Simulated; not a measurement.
# Stack of 1T-CrSe2 under Sc2CCl2 MXene, upper layer turned by 180° in a perpendicular field, part 2 of 4

What dipole does a perpendicular field induce in the stack of 1T-CrSe2 under Sc2CCl2 MXene, upper layer turned by 180°? A positive field points along +c.

Plane-wave DFT, PBE+U-D3(BJ), built-in PAW (the session's first sound run).

So far. Step 2 (Relaxing the slab): The lattice constant a goes from 3.218 to 3.434 Å.

In doubt: Bader basins on short bonds can need a finer grid (step 3), which would bear on Bader charges.

### 3. Atoms held, field 0

A sawtooth potential applies the field, turning back in the middle of the vacuum. With the dipole correction the typed value is the field outside the slab. The induced dipole is small, so the SCF threshold is tight.

The cell differs from the one that the last finished run ended in (c 55.798 → 30.012 Å).

Input file input.yaml:

```yaml
crystal:
  lattice:
    - [3.4340549613, 0.0, 0.0]
    - [-1.7170274806, 2.9739788344, 0.0]
    - [0.0, 0.0, 30.0120540588]
  atoms:
    - { symbol: Se, position: [0.6666666667, 0.3333333333, 0.2998795078], spin: -0.25 }
    - { symbol: Cr, position: [0.0, 0.0, 0.3524957388], spin: 2.82 }
    - { symbol: Se, position: [0.3333333333, 0.6666666667, 0.4041979388], spin: -0.24 }
    - { symbol: Cl, position: [0.0, 0.0, 0.5081387936] }
    - { symbol: Sc, position: [0.6666666667, 0.3333333333, 0.5632642517] }
    - { symbol: C, position: [0.3333333333, 0.6666666667, 0.603995822] }
    - { symbol: Sc, position: [0.0, 0.0, 0.6447178787] }
    - { symbol: Cl, position: [0.6666666667, 0.3333333333, 0.7001204922] }
magnetization:
  spin_polarized: true
kpoints:
  mp_grid: { grid: [18, 18, 1] }
  band_path:
    path: [[0, 0, 0], [0.5, 0, 0], [0.33333333, 0.33333333, 0], [0, 0, 0]]
    npoints: 16
hamiltonian:
  xc: pbe
  dispersion: d3bj
  hubbard: { sites: [{ species: Cr, l: d, u_eff: 2.0 }] }
scf:
  occupations: { method: fermi_dirac, width: 0.05 }
  convergence: { dr2_threshold: 1.0e-10 }
efield:
  axis: 3
  dipole_correction: true
  ramp_position: 0.97
  ramp_width: 0.06
  amplitude: 0
output:
  dos: { projected: true, e_range: [-6, 5] }
  bader: true
  write_potential: true
  write_density: true
  volumetric_format: npy
  elf: true
```

On the command line:

```console
> dft run input.yaml --threads 4 --pin off --max-ram 12288MiB --backend cpu --events-out ev --progress --plain --runs-dir out
```

Numbers of over 12 decimals in the logs are rounded to 6 here.

Log:

```text
[...]
Crystal: 8 atoms, lattice volume = 306.507 Å³
Basis set: ecut = 420 eV, 5969 PW (Γ)
Bands: 54, of which v1, the nominal top of the filled ones, is band 43 counted from 1 (42 counted from 0)
Symmetry: 6 space group operations
k-points: 37 of 324 (time reversal used)
[...]
Starting moments: Σ|m| = 3.31 μB on 3 of 8 sites
[...]
SCF iter   1: F=—  HF=-21016.459488 eV  |F-HF|=—  |Δ(HF+E_count)|=         —  Δρ=1.03e-1 (↑1.03e-1 ↓3.38e-2)  dr2=2.41e2  dr2_m=5.23e0  M=0.279 μB ∫|m|=1.406 μB  β_m=0.30  ethr=3.10e-3  p=-0.000 e·Å  D=-2.04e-8 V/Å  ΔV_dip=0.00 eV  dr2_dipole=6.15e1  V_vac-E_F(+/−)=6.09/6.09 eV  ⟨swp⟩=7.7  Hψ=15560  notcnv=0
efield: sawtooth ramp at fractional position 0.9700 (set: `efield.ramp_position`, or a place that a band, a saddle search or an elastic batch's reference lends), width 0.0600; the density the first Hamiltonian is built on has a dipole p = -0.000 e·Å; the dipole correction subtracts the counter field D = -2.04e-8 V/Å, which shifts the + side's vacuum level by +0.00 eV against the − side's; the planar-averaged density in the ramp window peaks in size at 4.0e-6 e/Å³
[...]
SCF iter   2: F=—  HF=-21011.481798 eV  |F-HF|=—  |Δ(HF+E_count)|=    4.98e0  Δρ=6.27e-2 (↑6.27e-2 ↓4.20e-2)  dr2=4.75e1  dr2_m=5.14e-1  M=2.233 μB ∫|m|=3.092 μB  β_m=0.30  ethr=3.10e-3  p=-0.000 e·Å  D=-5.86e-8 V/Å  ΔV_dip=0.00 eV  dr2_dipole=5.57e-3  V_vac-E_F(+/−)=7.45/7.45 eV  ⟨swp⟩=4.1  Hψ=9906  notcnv=0  defer=206  κ⁻¹=1.0e0(r=1)
[...]
SCF iter   8: F=—  HF=-21010.791631 eV  |F-HF|=—  |Δ(HF+E_count)|=    3.39e0  Δρ=3.61e-2 (↑3.61e-2 ↓2.27e-2)  dr2=2.37e2  dr2_m=2.23e-1  M=3.228 μB ∫|m|=3.504 μB  β_m=1.20  ethr=7.63e-4  p=-0.193 e·Å  D=-1.14e-1 V/Å  ΔV_dip=3.42 eV  dr2_dipole=1.11e2  V_vac-E_F(+/−)=7.14/3.71 eV  ⟨swp⟩=6.5  Hψ=9950  notcnv=0  defer=336  κ⁻¹=1.0e0(r=1)
density mixer auto → broyden: no gap read (density of states about μ 1.50 of a free-electron gas's, 62 screened modes)
SCF iter   9: F=—  HF=-21007.552379 eV  |F-HF|=—  |Δ(HF+E_count)|=    3.24e0  Δρ=5.76e-3 (↑5.76e-3 ↓4.00e-3)  dr2=1.74e0  dr2_m=5.55e-3  M=2.300 μB ∫|m|=3.638 μB  β_m=1.20  ethr=7.63e-4  p=0.086 e·Å  D=5.07e-2 V/Å  ΔV_dip=-1.52 eV  dr2_dipole=3.90e-2  V_vac-E_F(+/−)=5.01/6.53 eV  ⟨swp⟩=8.6  Hψ=10779  notcnv=0  defer=173  κ⁻¹=2.0e-3(r=2)
[...]
SCF iter  32: F=-21007.548094 eV  HF=-21007.548094 eV  |F-HF|=3.64e-12  |Δ(HF+E_count)|=  1.64e-10  Δρ=4.42e-8 (↑4.42e-8 ↓2.59e-8)  dr2=1.73e-11  dr2_m=6.82e-13  M=2.457 μB ∫|m|=3.842 μB  ethr=1.00e-12  p=0.007 e·Å  D=4.36e-3 V/Å  ΔV_dip=-0.13 eV  dr2_dipole=1.02e-12  V_vac-E_F(+/−)=5.75/5.88 eV  ⟨swp⟩=2.0  Hψ=7505  notcnv=0
[...]
SCF 1 converged in 32 iterations: F = -21007.548094 eV  dr2 = 1.73e-11
[...]
this state was not tested for a lower state beside it, because the mixer in use, unlike msr1, does not test its closes by its own steps (another_mixer; see scf.mixing.algorithm and scf.lower_state_search)
NSCF: frozen V_eff on 49 k-points
efield: sawtooth ramp at fractional position 0.9700 (kept from the solve that this one continues, or follows in the run), width 0.0600; the density the first Hamiltonian is built on has a dipole p = 0.007 e·Å; the dipole correction subtracts the counter field D = 4.36e-3 V/Å, which shifts the + side's vacuum level by -0.13 eV against the − side's; the planar-averaged density in the ramp window peaks in size at 4.1e-6 e/Å³
SCF converged after 32 iterations
Magnetization: 2.4565 μB (44.2283 up, 41.7717 down)
Absolute magnetization: 3.8124 μB (∫|ρ↑−ρ↓|, with the PAW one-centre terms)
[...]
Per-site moments (μB) at R_I (Å): [(-0.239163, 1.045550), (2.827276, 1.038538), (-0.231973, 1.038538), (-0.00298579, 1.065180), (6.891143825246056e-5, 0.960803), (-0.000839343, 0.960741), (-0.000273726, 0.960741), (-4.808522453069229e-5, 1.067382)]
Free energy (F): -21007.548094 eV
[...]
Internal energy: -21007.535697 eV  (E = F + TS)
E sigma→0 (E₀):  -21007.541896 eV
Entropy (-TS):   -0.012398 eV (-1.550 meV/atom)
Fermi energy:    1.224297 eV
Dipole field:    D = 0.004362 V/Å  (p = 0.007389 e·Å, saw-weighted, corrected)
Work function:   Φ+ = 5.7513 eV   Φ− = 5.8822 eV
Levels:          The Fermi level and band energies are counted from a zero that moves with the ramp; work functions are not
[...]
--- Band table (eV; the first three rows and the last of 74) ---
  k-point 0 ↑: bands = [... 39 lower, 0.0654, 0.5873, 0.9998, 0.9998, 2.6103, 2.6103, 3.4947, 3.4947, ... 7 higher]
  k-point 1 ↑: bands = [... 39 lower, 0.1053, 0.6133, 0.9044, 0.9722, 2.4280, 2.5868, 3.4430, 3.5471, ... 7 higher]
  k-point 2 ↑: bands = [... 39 lower, 0.1689, 0.5737, 0.7840, 0.9044, 2.0153, 2.5077, 3.2740, 3.6632, ... 7 higher]
  k-point 36 ↓: bands = [... 39 lower, -0.3852, -0.3613, 0.4803, 4.0145, 4.2967, 4.2994, 4.7535, 4.7551, ... 7 higher]
Occupation matrices written to <dir>
--- Bader charges: 8 sites ---
  site symbol  charge [e]  shift [e]    m [muB]
     0     Se     -0.5455     0.0006    -0.2858
     1     Cr      1.0977     0.0013     3.0220
     2     Se     -0.5452     0.0007    -0.2741
     3     Cl     -0.7124     0.0002    -0.0039
     4     Sc      1.7388     0.0005     0.0001
     5      C     -2.0682     0.0006    -0.0011
     6     Sc      1.7413     0.0005    -0.0004
     7     Cl     -0.7065     0.0002    -0.0001
  estimated error of the sums over rays = 7.1e-4 e
```

Elapsed: 88 s, on 4 threads of AMD EPYC 9R14 (Zen 4), shared host; peak memory 1.9 GiB; 5.7 min of CPU time.

Numbers from this step:

* energy at zero smearing: -21007.5419 eV
* total moment: 2.457 μB
* site moments: -0.2392, 2.827, -0.2320, -0.002986, 6.89e-5, -8.39e-4, -2.74e-4, -4.81e-5 μB
* work function, upper face: 5.751 eV
* work function, lower face: 5.882 eV
* dipole along the normal: 0.007389 e·Å
* step between the vacuum levels: -0.1309 eV

Running mean over a fixed 2.6 Å (it still follows the layers) of the planar mean; the ramp of the sawtooth is left out. Electron's electrostatic potential energy less the Fermi level against z:

| z (Å) | electron's electrostatic potential energy less the Fermi level (eV) |
| --- | --- |
| 3.5 | 5.88 |
| 4.0 | 5.88 |
| 4.5 | 5.88 |
| 5.0 | 5.88 |
| 5.5 | 5.87 |
| 6.0 | 5.84 |
| 6.5 | 5.69 |
| 7.0 | 5.02 |
| 7.5 | 3.48 |
| 8.0 | 1.69 |
| 8.5 | -0.148 |
| 9.0 | -2.22 |
| 9.5 | -4.35 |
| 10.0 | -5.22 |
| 10.5 | -5.36 |
| 11.0 | -5.31 |
| 11.5 | -4.83 |
| 12.0 | -2.96 |
| 12.5 | -0.779 |
| 13.0 | 0.925 |
| 13.5 | 1.81 |
| 14.0 | 1.28 |
| 14.5 | 0.0121 |
| 15.0 | -1.51 |
| 15.5 | -4.03 |
| 16.0 | -6.36 |
| 16.5 | -6.53 |
| 17.0 | -6.39 |
| 17.5 | -6.63 |
| 18.0 | -7.02 |
| 18.5 | -6.85 |
| 19.0 | -6.46 |
| 19.5 | -6.36 |
| 20.0 | -6.58 |
| 20.5 | -5.38 |
| 21.0 | -2.60 |
| 21.5 | -0.553 |
| 22.0 | 1.28 |
| 22.5 | 3.61 |
| 23.0 | 5.23 |
| 23.5 | 5.66 |
| 24.0 | 5.73 |
| 24.5 | 5.75 |
| 25.0 | 5.75 |
| 25.5 | 5.75 |
| 26.0 | 5.75 |
| 26.5 | 5.75 |

The density of states has structure finer than the step of the table below, so its rows give means over 0.2 eV, whole bins alone (the curve runs from -6 to 1.99 eV). Peaks (eV: height): total -4.10: 12.2, -3.93: 17.6, -3.82: 12.4, -3.68: 13.2, -2.99: 13.8, -0.98: 18.2, -0.87: 15.3; up -4.10: 8.10, -3.93: 8.34, -3.68: 8.39, -2.99: 10.8, -0.98: 7.14, -0.87: 9.68, -0.68: 6.73; down -4.18: 6.31, -3.93: 9.28, -3.63: 6.43, -1.04: 6.41, -0.98: 11.1, -0.93: 6.85, -0.84: 7.03.

Density of states against energy, zero at the Fermi level; means over each step; values in states/eV a cell:

| energy (eV) | total | up | down |
| --- | --- | --- | --- |
| -5.6 | 0 | 0 | 0 |
| -5.4 | 0.00319 | 0.00319 | 0 |
| -5.2 | 1.18 | 0.680 | 0.500 |
| -5.0 | 3.32 | 1.94 | 1.39 |
| -4.8 | 5.68 | 3.10 | 2.58 |
| -4.6 | 5.28 | 2.79 | 2.48 |
| -4.4 | 4.95 | 2.71 | 2.24 |
| -4.2 | 6.64 | 3.33 | 3.31 |
| -4.0 | 8.74 | 4.99 | 3.75 |
| -3.8 | 9.22 | 5.06 | 4.16 |
| -3.6 | 8.60 | 4.04 | 4.56 |
| -3.4 | 6.13 | 2.78 | 3.35 |
| -3.2 | 7.81 | 3.90 | 3.91 |
| -3.0 | 8.04 | 4.98 | 3.06 |
| -2.8 | 4.89 | 2.45 | 2.45 |
| -2.6 | 2.30 | 1.13 | 1.17 |
| -2.4 | 5.43 | 3.53 | 1.89 |
| -2.2 | 4.54 | 2.91 | 1.63 |
| -2.0 | 4.69 | 2.96 | 1.73 |
| -1.8 | 7.36 | 3.76 | 3.60 |
| -1.6 | 6.46 | 3.13 | 3.32 |
| -1.4 | 6.93 | 3.59 | 3.33 |
| -1.2 | 5.88 | 2.59 | 3.29 |
| -1.0 | 10.7 | 4.82 | 5.92 |
| -0.8 | 9.74 | 4.85 | 4.88 |
| -0.6 | 7.39 | 4.18 | 3.21 |
| -0.4 | 5.41 | 3.91 | 1.50 |
| -0.2 | 2.44 | 1.85 | 0.586 |
| 0.0 | 1.48 | 1.15 | 0.326 |
| 0.2 | 1.11 | 0.849 | 0.265 |
| 0.4 | 0.885 | 0.662 | 0.223 |
| 0.6 | 0.723 | 0.525 | 0.198 |
| 0.8 | 1.37 | 0.811 | 0.560 |
| 1.0 | 1.36 | 0.807 | 0.550 |
| 1.2 | 1.42 | 0.883 | 0.535 |
| 1.4 | 1.35 | 0.759 | 0.594 |
| 1.6 | 2.08 | 1.39 | 0.690 |
| 1.8 | 2.53 | 1.59 | 0.946 |

Projected DOS per atom over height of the atomic layer and energy from the Fermi level. Layers: Se Cr Se Cl Sc C Sc Cl from below.

Values in states/eV, 22 rows by 8 columns, each cell a mean:
```
0.30 0.57 0.31 0.05 0.70 0.08 0.69 0.05
0.11 0.11 0.10 0.04 0.56 0.06 0.56 0.04
0.18 0.03 0.17 0.03 0.45 0.04 0.44 0.03
0.27 0.08 0.25 0.01 0.22 0.01 0.22 0.01
0.37 0.18 0.34 0.00 0.00 0.00 0.00 0.00
0.53 0.43 0.48 0.01 0.01 0.02 0.01 0.00
0.92 0.90 0.90 0.10 0.30 0.89 0.32 0.08
1.05 1.10 1.08 0.16 0.98 3.02 0.97 0.14
1.14 1.44 1.12 0.24 0.83 2.32 0.81 0.25
1.44 1.94 1.40 0.11 0.33 1.03 0.32 0.10
1.11 1.44 1.03 0.23 0.39 1.40 0.39 0.22
1.22 1.93 1.29 0.05 0.07 0.20 0.05 0.04
0.68 0.85 0.72 0.37 0.05 0.03 0.09 0.70
0.46 0.87 0.42 1.96 0.25 0.07 0.26 2.16
0.94 0.84 0.87 2.15 0.24 0.06 0.18 1.68
1.24 0.65 1.04 2.05 0.24 0.13 0.31 2.65
0.98 0.60 0.81 2.67 0.37 0.28 0.45 3.07
0.38 0.44 0.73 1.69 0.25 0.13 0.20 1.26
0.23 0.28 0.38 2.06 0.31 0.11 0.31 1.92
0.10 0.13 0.14 1.00 0.17 0.05 0.11 0.60
0.00 0.00 0.00 0.01 0.00 0.00 0.00 0.00
0.00 0.00 0.00 0.00 0.00 0.00 0.00 0.00
```
Columns: height of the atomic layer (Å) from 9 to 21.0 (not evenly spaced); rows upwards: energy from the Fermi level (eV) from -5.96 to 1.96.

Projected DOS per atom, spin up over height of the atomic layer and energy from the Fermi level. Layers: Se Cr Se Cl Sc C Sc Cl from below.

Ten even steps from '_' (0.00 states/eV) to '@' (1.69 states/eV), each cell a mean:
```
..--..__..__..__
________..__..__
________..__..__
..__..__________
..__..__________
::::::__________
--==--____::____
::++::__::%%::__
..++..__::**::__
::%%::____::____
::**::__..==..__
--@@--__________
::==::..______::
..==..++______**
..--..**______==
--::::**______##
--::::%%..__..@@
....::==______==
......**______++
______::______..
________________
________________
```
Columns: height of the atomic layer (Å) from 9 to 21.0 (not evenly spaced); rows upwards: energy from the Fermi level (eV) from -5.96 to 1.96.

Projected DOS per atom, spin down over height of the atomic layer and energy from the Fermi level. Layers: Se Cr Se Cl Sc C Sc Cl from below.

Ten even steps from '0' (0.00 states/eV) to '9' (1.55 states/eV), each cell a mean:
```
00002020
00001010
00001010
00000000
00000000
00000000
10100210
40403930
53502720
63601310
41401410
41400000
20210002
10160006
41370005
41360018
20281019
10250003
00061016
00030001
00000000
00000000
```
Columns: height of the atomic layer (Å) from 9 to 21.0 (not evenly spaced); rows upwards: energy from the Fermi level (eV) from -5.96 to 1.96.

Deep bands are left out, so band numbers here count from the lowest band kept and differ from the log's. The electronic bands at the labelled points (eV, zero at the Fermi level; # counts the bands kept):

| point | up #16 | up #17 | up #18 | up #19 | down #13 | down #14 | down #15 | down #16 |
| --- | --- | --- | --- | --- | --- | --- | --- | --- |
| Γ | -0.22 | -0.22 | 1.39 | 1.39 | -0.23 | -0.23 | 1.06 | 1.06 |
| halfway | -0.66 | -0.48 | -0.06 | 0.78 | -0.99 | -0.75 | -0.48 | -0.03 |
| M | -0.86 | -0.62 | -0.51 | -0.40 | -1.31 | -0.86 | -0.61 | -0.51 |
| halfway | -0.89 | -0.81 | -0.63 | -0.41 | -1.60 | -1.58 | -1.12 | -0.81 |
| K | -1.08 | -0.75 | -0.47 | -0.46 | -1.69 | -1.61 | -1.59 | -0.74 |
| halfway | -0.81 | -0.76 | -0.09 | 0.32 | -1.03 | -0.96 | -0.76 | -0.63 |
| Γ | -0.22 | -0.22 | 1.39 | 1.39 | -0.23 | -0.23 | 1.06 | 1.06 |

Site moment by atom:

| atom | site moment (μB) |
| --- | --- |
| Se1 | -0.24 |
| Cr2 | 2.83 |
| Se3 | -0.23 |
| Cl4 | 0.00 |
| Sc5 | 0.00 |
| C6 | 0.00 |
| Sc7 | 0.00 |
| Cl8 | 0.00 |

Spin density in the ca plane at fractional y = 0.333, with atoms of Se and Sc and Cl within 0.2 Å of it.

Values in units of 1e-2 e/Å³, 5 rows by 16 columns, each cell a mean:
```
-2.8  2.5 -0.4 -0.7 -0.1  0.0  0.0  0.0  0.0  0.0  0.0  0.0  0.0  0.0  0.0  0.0
-4.0  0.2 -0.1 -0.3  0.0  0.0  0.0  0.0  0.0  0.0  0.0  0.0  0.0  0.0  0.0  0.0
-3.0  2.3 -0.3 -0.7 -0.1  0.0  0.0  0.0  0.0  0.0  0.0  0.0  0.0  0.0  0.0  0.0
 3.3  8.4 -1.4 -1.7 -0.1  0.0  0.0  0.0  0.0  0.0  0.0  0.0  0.0  0.0  0.0  0.0
 3.7  8.7 -1.4 -1.8 -0.1  0.0  0.0  0.0  0.0  0.0  0.0  0.0  0.0  0.0  0.0  0.0
```
Columns run along c (16.0 Å, from fractional 0.32 to 0.85 of the cell), rows up along a (3.4 Å). Atoms in or near the plane, at fractional coordinates: Sc at (0.56, 0.67), Cl at (0.70, 0.67).

Valence density in the ca plane at fractional y = 0.333, with atoms of Se and Sc and Cl within 0.2 Å of it. It is the smooth field of the valence electrons, not physical close to the nuclei.

Values in e/Å³, 5 rows by 16 columns, each cell a mean:
```
 0  0  0  2  0  0  0  0  0  0  0  2  0  0  0  1
 0  0  1 19  1  0  0  0  0  0  1  6  0  0  1  1
 0  0  0  3  0  0  0  0  0  0  1  2  0  0  0  1
 0  0  0  0  0  0  0  0  0  0  0  0  0  0  0  0
 0  0  0  0  0  0  0  0  0  0  0  0  0  0  0  0
```
Columns run along c (16.0 Å, from fractional 0.19 to 0.72 of the cell), rows up along a (3.4 Å). Atoms in or near the plane, at fractional coordinates: Se at (0.30, 0.67), Sc at (0.56, 0.67), Cl at (0.70, 0.67).

Electrostatic potential energy in the ca plane at fractional y = 0.333, with atoms of Se and Sc and Cl within 0.2 Å of it. With pseudopotentials it is smooth inside the atoms' cores, unlike the true potential.

Ten even steps from '0' (-43 eV) to '9' (7 eV), each cell a mean:
```
68889999999999999886557899888886689999999999
56899999999999999863003789999840037999999999
65899999999999999850001689999720006999999999
65899999999999999861002689999730016999999999
57899999999999999875235799988863368999999999
88888888899999999887778899888888899999999999
98877887789999988898899998777889999999999999
98877887789999988899999988777889999999999999
88888888899999998888888998877889999999999999
```
Columns run along c (16.0 Å, from fractional 0.32 to 0.85 of the cell; values clipped at the 3rd and 97th percentile), rows up along a (3.4 Å). Atoms in or near the plane, at fractional coordinates: Sc at (0.56, 0.67), Cl at (0.70, 0.67).

The work function of the upper face is 5.75 eV.

### 4. Atoms held, field 0.03 V/Å

input.yaml: that of step 3 with these lines changed.

```diff
@@ -33,6 +33,4 @@
   ramp_width: 0.06
-  amplitude: 0
+  amplitude: 0.03
 output:
-  dos: { projected: true, e_range: [-6, 5] }
-  bader: true
   write_potential: true
@@ -40,2 +38 @@
   volumetric_format: npy
-  elf: true
```

Log:

```text
[...]
Crystal: 8 atoms, lattice volume = 306.507 Å³
Basis set: ecut = 420 eV, 5969 PW (Γ)
Bands: 54, of which v1, the nominal top of the filled ones, is band 43 counted from 1 (42 counted from 0)
Symmetry: 6 space group operations
k-points: 37 of 324 (time reversal used)
[...]
Starting moments: Σ|m| = 3.31 μB on 3 of 8 sites
[...]
k-point 1 ↑: bands = [... 39 lower, 0.0916, 0.6023, 0.9120, 0.9807, 2.4074, 2.5662, 3.4516, 3.5556, ... 7 higher]
  k-point 2 ↑: bands = [... 39 lower, 0.1692, 0.5747, 0.7747, 0.9129, 1.9947, 2.4871, 3.2826, 3.6430, ... 7 higher]
  k-point 36 ↓: bands = [... 39 lower, -0.4035, -0.3839, 0.4886, 4.0231, 4.3055, 4.3076, 4.7333, 4.7342, ... 7 higher]
Occupation matrices written to <dir>
[key lines of the parts left out:]
SCF converged after 32 iterations
Magnetization: 2.4569 μB (44.2284 up, 41.7716 down)
Free energy (F): -21007.548639 eV
Fermi energy:    1.204102 eV
Dipole field:    D = 0.017083 V/Å  (p = 0.028937 e·Å, saw-weighted, corrected)
```

It took 76 s on 4 threads; peak memory 1.9 GiB.

The dipole is 0.0289 e·Å, 0.0215 e·Å from its value without field.

### 5. Single point, field -0.03 V/Å

input.yaml: that of step 4 with these lines changed.

```diff
@@ -33,3 +33,3 @@
   ramp_width: 0.06
-  amplitude: 0.03
+  amplitude: -0.03
 output:
```

Log:

```text
[...]
Crystal: 8 atoms, lattice volume = 306.507 Å³
Basis set: ecut = 420 eV, 5969 PW (Γ)
Bands: 54, of which v1, the nominal top of the filled ones, is band 43 counted from 1 (42 counted from 0)
Symmetry: 6 space group operations
k-points: 37 of 324 (time reversal used)
[...]
Starting moments: Σ|m| = 3.31 μB on 3 of 8 sites
[...]
k-point 1 ↑: bands = [... 39 lower, 0.1216, 0.6254, 0.8951, 0.9616, 2.4508, 2.6095, 3.4324, 3.5365, ... 7 higher]
  k-point 2 ↑: bands = [... 39 lower, 0.1685, 0.5704, 0.7954, 0.8939, 2.0380, 2.5304, 3.2634, 3.6815, ... 7 higher]
  k-point 36 ↓: bands = [... 39 lower, -0.3650, -0.3363, 0.4699, 4.0040, 4.2858, 4.2892, 4.7759, 4.7783, ... 7 higher]
Occupation matrices written to <dir>
[key lines of the parts left out:]
SCF converged after 31 iterations
Magnetization: 2.4564 μB (44.2282 up, 41.7718 down)
Free energy (F): -21007.548193 eV
Fermi energy:    1.246739 eV
Dipole field:    D = -0.008214 V/Å  (p = -0.013914 e·Å, saw-weighted, corrected)
```

Wall time 76 s (4 threads); peak memory 1.9 GiB; 5 min of CPU time.

The dipole is -0.0139 e·Å, -0.0213 e·Å from its value without field.

### 6. Atoms held, field 0.15 V/Å

input.yaml: that of step 5 with these lines changed.

```diff
@@ -31,5 +31,5 @@
   dipole_correction: true
-  ramp_position: 0.97
-  ramp_width: 0.06
-  amplitude: -0.03
+  ramp_position: 0.9574
+  ramp_width: 0.0793
+  amplitude: 0.15
 output:
```

Log:

```text
[...]
Crystal: 8 atoms, lattice volume = 306.507 Å³
Basis set: ecut = 420 eV, 5969 PW (Γ)
Bands: 54, of which v1, the nominal top of the filled ones, is band 43 counted from 1 (42 counted from 0)
Symmetry: 6 space group operations
k-points: 37 of 324 (time reversal used)
[...]
Starting moments: Σ|m| = 3.31 μB on 3 of 8 sites
[...]
k-point 1 ↑: bands = [... 39 lower, 0.0613, 0.5748, 0.9320, 1.0027, 2.3522, 2.5112, 3.4741, 3.5781, ... 7 higher]
  k-point 2 ↑: bands = [... 39 lower, 0.1716, 0.5706, 0.7565, 0.9345, 1.9395, 2.4321, 3.3054, 3.5887, ... 7 higher]
  k-point 36 ↓: bands = [... 39 lower, -0.4387, -0.4311, 0.5096, 4.0465, 4.3290, 4.3291, 4.6784, 4.6809, ... 7 higher]
Occupation matrices written to <dir>
[key lines of the parts left out:]
SCF converged after 32 iterations
Magnetization: 2.4594 μB (44.2297 up, 41.7703 down)
Free energy (F): -21007.557391 eV
Fermi energy:    1.151540 eV
Dipole field:    D = 0.069356 V/Å  (p = 0.117479 e·Å, saw-weighted, corrected)
```

Run time: 74 s. Hardware: 4 threads; peak memory 1.9 GiB; 4.8 min of CPU time.

The dipole is 0.117 e·Å, 0.110 e·Å from its value without field.

(Part 2 of 4 ends here.)

[Logs are printed without paths, hosts, clocks, repeated set-up lines and the standing remarks that a program may print on its own settings, such as how far it seeks lower states.]

[Hosts, paths, dates, database ids (printed as entryN), source tags and the programs' standing remarks are cut or masked in the printed files.]

[Maps of the electrostatic potential energy from the program leave out the sawtooth potential of an applied field or a dipole correction, so their vacuum need not be flat; planar profiles and work functions include it.]
